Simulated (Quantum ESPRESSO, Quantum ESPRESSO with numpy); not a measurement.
## Si (6H polytype, cell built by hand): Seebeck coefficient, 300 K against p-type doping, fitted and tested on a withheld row

This is not the structure that Si takes at ambient pressure and room temperature (diamond type); it is a model or a phase of other conditions.

System: Si (6H polytype, cell built by hand), 12 Si in the cell, space group P6_3/mmc. Cell as run: a = 3.835, b = 3.835, c = 18.857 Å, angles 90.0, 90.0, 120.0°, 12 atoms. From the study “Si (6H polytype, cell built by hand): band edges, effective masses and transport”.

Method: DFT PBEsol, scalar-relativistic, plane waves, GBRV ultrasoft pseudopotentials (Quantum ESPRESSO 7.5). Settings shared by all rows: cutoff 40 Ry. Semilocal functionals usually give gaps that are too small, and light masses that are too light along with them. The cell was built by hand with ideal stacking and relaxed free-standing, without a substrate.

Mean of the diagonal.

Computed values, one withheld:

| p-type doping (cm⁻³) | Seebeck coefficient, 300 K (μV/K) |
| --- | --- |
| 1.000e17 | 650.9 |
| 1.000e18 | ? |
| 3.000e18 | 367.2 |
| 1.000e19 | 263.4 |
| 3.000e19 | 170.6 |
| 1.000e20 | 87.5 |
| 3.000e20 | 53.6 |
| 1.000e21 | 29.7 |

**Question.** What Seebeck coefficient, 300 K should the row at p-type doping = 1.000e18 cm⁻³ hold? Fit a suitable law to the other rows.

**Law.** For a non-degenerate semiconductor the Seebeck coefficient moves by (k/e) ln 10 = 198 μV/K for each decade of carriers, a straight line in log10 n. Only rows with |S| over 200 μV/K (a picked bound, near the onset of degeneracy) and past any maximum of |S| are used. In symbols, S = c0 + c1 log10 n, with Seebeck coefficient, 300 K in μV/K.

**Fit.** Least squares on 3 rows: the means are 18.159 for log10 n and 427.167 for the value; the sums about the means are Sxx = 2.15169 and Sxy = -416.104. So c1 = Sxy/Sxx = -193.385 and c0 = 427.167 − c1 × 18.159 = 3938.85.

```
p-type doping (cm⁻³)  log10 n  computed     fit  computed − fit
            1.000e17       17     650.9  651.30           -0.40
            3.000e18   18.477     367.2  365.68            1.52
            1.000e19       19     263.4  264.54           -1.14
```

The slope is -193 μV/K a decade, 97 % of the non-degenerate 198.

**Prediction.** At p-type doping = 1.000e18 cm⁻³, log10 n = 18, so the law predicts 457.92 μV/K. The computed value is 461.9 μV/K, 3.98 above the prediction (0.9 % of it). The row lies between fitted rows, so this is an interpolation.

Measured cost of this study's runs, whether or not they are used above (Quantum ESPRESSO's pw.x, PBEsol, Si, 12 atoms, cutoff 40 Ry), all on 4 MPI ranks of Arm Neoverse V1, shared host:

| run | k-mesh | dense mesh | runs | wall time |
| --- | --- | --- | --- | --- |
| SCF | 6×6×1 | – | 1 | 16 s |
| cell relaxation | 9×9×2 | – | 1 | 6.4 min |
| SCF | 9×9×2 | – | 1 | 53 s |
| states at fixed density | 18×18×4 | 18×18×4 | 1 | 3.1 min |
| bands at fixed density | – | – | 4 | 31 s to 4.3 min each |

Each time is that of one step. Some steps read the files of earlier runs, which need not all be listed here.

[Launcher and loader lines and one remark on files are left out of these logs.]

[Logs are printed without paths, hosts, clocks, repeated set-up lines and the standing remarks that a program may print on its own settings, such as how far it seeks lower states.]

[Hosts, paths, dates, database ids (printed as entryN), source tags and the programs' standing remarks are cut or masked in the printed files.]
